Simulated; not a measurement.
# Branch point and contact barriers of hypothetical MgBrF along the normal of (110)

A metal's wave functions do not stop at its contact with a semiconductor. They run on into the gap as decaying tails, and where these tails are dense they can fix the Fermi level and so the barrier. Two propagating states just outside the gap are enough to estimate where that level would lie and how far the tails reach. The working below keeps a first attempt as it was made, including an error that is found and corrected further on.

The crystal is hypothetical: F replaces half of the Br in the layered MgBr₂ structure. It was relaxed but not tested for stability, and serves as a test of the model. The normal of (110) lies in the plane of the layers, so the contact in question is one to the layer edges.

## From two bands to one loop

For a Bloch function $e^{ikz}u(z)$ with $z$ along the normal and no parallel momentum, the Schrödinger equation reads

$$\left[H_0+\frac{\hbar k}{m_0}p_z+\frac{\hbar^2k^2}{2m_0}\right]u=E\,u .$$

The space group has no inversion centre, but without spin-orbit coupling time reversal still gives $E(k)=E(-k)$. Near an isolated edge $E$ is therefore analytic in $k^2$, and the band continues into the gap with $k=i\kappa$, $k^2=-\kappa^2$.

In this crystal two valence bands touch at the edge, and each can be followed separately along the normal. Keep only the state of the lighter one and the conduction state, coupled by $P=\langle v|p_z|c\rangle$, and drop the free-electron term. The diagonal elements of $p_z$ vanish at an extremum. With $E$ counted from the valence edge,

$$\begin{vmatrix}-E & \hbar kP/m_0\\ \hbar kP^*/m_0 & E_g-E\end{vmatrix}=0
\quad\Rightarrow\quad E(E_g-E)=C\kappa^2,\qquad C=\frac{\hbar^2|P|^2}{m_0^2}.$$

This is one loop from edge to edge. Since $1/[E(E_g-E)]=[1/E+1/(E_g-E)]/E_g$, it can be written

$$\frac1{\kappa^2}=\frac{C}{E_g}\left[\frac1E+\frac1{E_g-E}\right],$$

with equal masses at both edges. The dropped term and further bands make the masses unequal. The interpolation gives each edge its own weight, $x=m_0/m_v$ and $y=m_0/m_c$:

$$\frac1{\kappa^2}=\frac{\hbar^2}{2m_0}\left[\frac xE+\frac y{E_g-E}\right].$$

It is exact at both edges, where it returns $E=(\hbar^2/2m_0)x\kappa^2$ and $E_g-E=(\hbar^2/2m_0)y\kappa^2$. Between them it is an assumption.

The first row of the two-band matrix gives the ratio of conduction to valence weight as $E^2/(C\kappa^2)=E/(E_g-E)$. States low in the gap are thus mainly valence-like and states high in it mainly conduction-like, and they change over at the maximum of $\kappa$, the branch point. A metal's tails are neutral when filled to about that level.

At the maximum the bracket is smallest:

$$-\frac{x}{E_B^2}+\frac{y}{(E_g-E_B)^2}=0
\quad\Rightarrow\quad \frac{\sqrt x}{E_B}=\frac{\sqrt y}{E_g-E_B}=\frac{\sqrt x+\sqrt y}{E_g}.$$

Hence

$$E_B=E_g\frac{\sqrt x}{\sqrt x+\sqrt y},\qquad
\kappa_{max}=\frac{\sqrt{E_g/(\hbar^2/2m_0)}}{\sqrt x+\sqrt y}.$$

## The two masses

| quantity | symbol | value | unit | origin |
| --- | --- | --- | --- | --- |
| gap between the two band edges, from the levels of the ground-state run; both lie at this parallel wavevector | $E_g$ | 2.410 | eV | computed [1] |
| energy above the conduction edge of a propagating state of the lightest conduction band | $\delta_c$ | 0.1000 | eV | computed [1] |
| its wavevector along the normal, counted from the extremum at the zone centre | $k_c$ | 0.1126 | 1/Å | computed [1] |
| energy below the valence edge of a propagating state of the lightest valence band | $\delta_v$ | 0.1000 | eV | computed [1] |
| its wavevector along the normal, counted from the extremum at the zone centre | $k_v$ | 0.08126 | 1/Å | computed [1] |

[1] Computed: unnamed code, PBEsol DFT, plane waves, PAW files; complex bands by layer matching along the plane's normal.

Constants: $\hbar^2/2m_0$ = 3.81 eV Å².

Outside the gap $\kappa^2=-k^2$. Setting $E=E_g+\delta_c$ and $E=-\delta_v$ in the interpolation gives

$$A_c=\frac1{(\hbar^2/2m_0)k_c^2}=\frac y{\delta_c}-\frac x{E_g+\delta_c},\qquad
A_v=\frac1{(\hbar^2/2m_0)k_v^2}=\frac x{\delta_v}-\frac y{E_g+\delta_v}.$$

The left sides are

$$A_c=\frac1{3.81\times0.1126^2}=20.70\ \text{eV}^{-1},\qquad
A_v=\frac1{3.81\times0.08126^2}=39.75\ \text{eV}^{-1}.$$

The determinant of the pair is

$$D=\frac1{\delta_c\delta_v}-\frac1{(E_g+\delta_c)(E_g+\delta_v)}=\frac1{0.1000^2}-\frac1{2.510^2}=99.84\ \text{eV}^{-2}.$$

Eliminating first $y$ and then $x$,

$$x=\frac{A_v/\delta_c+A_c/(E_g+\delta_v)}{D}=\frac{397.5+8.247}{99.84}=4.064,$$

$$y=\frac{A_c/\delta_v+A_v/(E_g+\delta_c)}{D}=\frac{207.0+15.84}{99.84}=2.232.$$

Of the two bands used, the conduction band is the heavier, which draws the branch point towards its edge.

## Branch point and decay

With $\sqrt x=2.016$ and $\sqrt y=1.494$, whose sum is 3.510,

$$E_B=\frac{2.410\times2.016}{3.510}=1.38\ \text{eV},$$

$$\kappa_{max}=\frac{\sqrt{2.410/3.81}}{3.510}=\frac{0.7953}{3.510}=0.2266\ \text{Å}^{-1}.$$

The charge that the metal's tails carry into the crystal then has the decay length

$$\lambda=\frac1{\kappa_{max}}=\frac1{0.2266}=4.41\ \text{Å}.$$

## A check on the decay length

Over its decay length the charge density should fall by a factor $e$. The wave function at the branch point goes as $e^{-\kappa_{max}z}$ times a periodic part, so the density goes as $e^{-2\kappa_{max}z}$. At a depth of 4.41 Å the exponent is $-2$: the density has fallen by $e^2$, to about a seventh.

The length found belongs to the amplitude. Charge goes as the square of the wave function and decays twice as fast:

$$\lambda=\frac1{2\kappa_{max}}=\frac1{2\times0.2266}=2.21\ \text{Å}.$$

The tails' charge therefore reaches only about a bond length into the crystal. The branch point and $\kappa_{max}$ are untouched by the error.

## Barriers at the pinning limit

A Fermi level pinned at the branch point would leave electrons the barrier

$$\Phi_{Bn}=E_g-E_B=2.410-1.38=1.03\ \text{eV},$$

and holes the barrier $E_B=1.38$ eV.

## Against the computed branch

The evanescent branch was also computed directly, by layer matching with the same functional, PBEsol.

The computed evanescent branch about its maximum (computed: unnamed code, PBEsol DFT, plane waves, PAW files; complex bands by layer matching along the plane's normal):

| E above the valence edge (eV) | κ (1/Å) |
| --- | --- |
| 1.3400 | 0.22794 |
| 1.4300 | 0.22903 |
| 1.5200 | 0.22882 |

Call the three decay constants $\kappa_1,\kappa_2,\kappa_3$ and let $s$ be the energy from the middle point in units of the 0.09 eV spacing. The parabola through them is

$$\kappa=\kappa_2+\tfrac12(\kappa_3-\kappa_1)s-\tfrac12(2\kappa_2-\kappa_1-\kappa_3)s^2 .$$

Setting its derivative to zero gives $s=(\kappa_3-\kappa_1)/[2(2\kappa_2-\kappa_1-\kappa_3)]$, which puts the vertex at 1.46 eV. Its height is 0.2291 Å⁻¹.

| quantity | estimate | reference | unit | estimate less reference |
| --- | --- | --- | --- | --- |
| branch point above the valence edge; reference: vertex of the parabola through the three tabulated points | 1.38 | 1.46 (a) | eV | −0.080 |
| largest decay constant; reference: height of that vertex | 0.2266 | 0.2291 (a) | 1/Å | −0.0025 (−1.1 %) |

(a) Full calculation, as in [1].

The height is met closely, while the position comes out 0.080 eV too low. With the computed position the pinned barriers would be $2.410-1.46=0.95$ eV for electrons and 1.46 eV for holes.

A mismatch between the energy scales of the ground-state and complex-band runs is not the cause. In the full calculation the real and evanescent branches meet both band edges to within about 1 meV. A common shift changes $x$ and $y$ in opposite senses, by the shift divided by 0.1 eV. From $E_B/(E_g-E_B)=\sqrt{x/y}$,

$$\frac{dE_B}{d\ln(x/y)}=\frac{E_B(E_g-E_B)}{2E_g}\approx0.3\ \text{eV},$$

so a shift of 1 meV, which changes $x/y$ by about 2 %, moves the branch point by less than 0.01 eV.

The miss lies in the form assumed between the edges, which further bands can bend. No mirror plane of this space group contains the normal of (110), so symmetry keeps no band from mixing into the loop. Expanding the interpolation about its maximum gives

$$\kappa\approx\kappa_{max}\left[1-\frac{(E-E_B)^2}{2E_B(E_g-E_B)}\right].$$

The top is so flat that a correction to $\kappa$ rising by only about 6 % per eV towards the conduction edge would shift it by the amount seen. The full calculation shows a correction of this sense and size: its branch lies slightly below the interpolation low in the gap and above it high in the gap. This does not show which bands are responsible.

The agreement tests the interpolation, not the functional. A semilocal gap is too small, for ionic halides often by something like a third. The two barriers add up to the gap, so together they may be low by about 1 eV, far more than the miss above. The true decay would also be faster. Spin-orbit coupling, left out of both calculations, would split the valence edge and somewhat change its light branch.

## Where the formula holds

- **Energy and bands:** The loop formula needs two edges at the same parallel wavevector and only weak mixing of other bands into the loop. Otherwise the full complex band structure is needed.
- **Parallel momentum:** The branch point found here belongs to the slowest-decaying states of one loop. The neutrality level of an interface averages over all parallel wavevectors and can lie elsewhere.
- **Pinning:** The barriers assume dense gap states. An ionic crystal with such short tails lies far from that limit, and its barrier would largely follow the metal's work function and the interface dipole.
- **Thickness:** The crystal must be several decay lengths thick. In a thinner film the tails from both sides overlap, and the film and its contacts must be treated as one system.
- **Doping and temperature:** Heavy doping narrows the barrier until carriers tunnel through it, with $\kappa$ varying along the path. In a wide barrier at higher temperature, thermal emission over the top carries the current, and $\kappa_{max}$ no longer governs it.

Measured cost of this study's runs, whether or not they are used above (PBEsol, MgBrF, 3 atoms, cutoff 420 eV), all on 2 threads of Arm Neoverse N1, shared host:

| run | k-mesh | wall time |
| --- | --- | --- |
| cell relaxation | 8×8×4 | 37 s |
| SCF and bands | 8×8×4 | 7.4 s |
| SCF and transmission | 6×14×14 | 70 s |
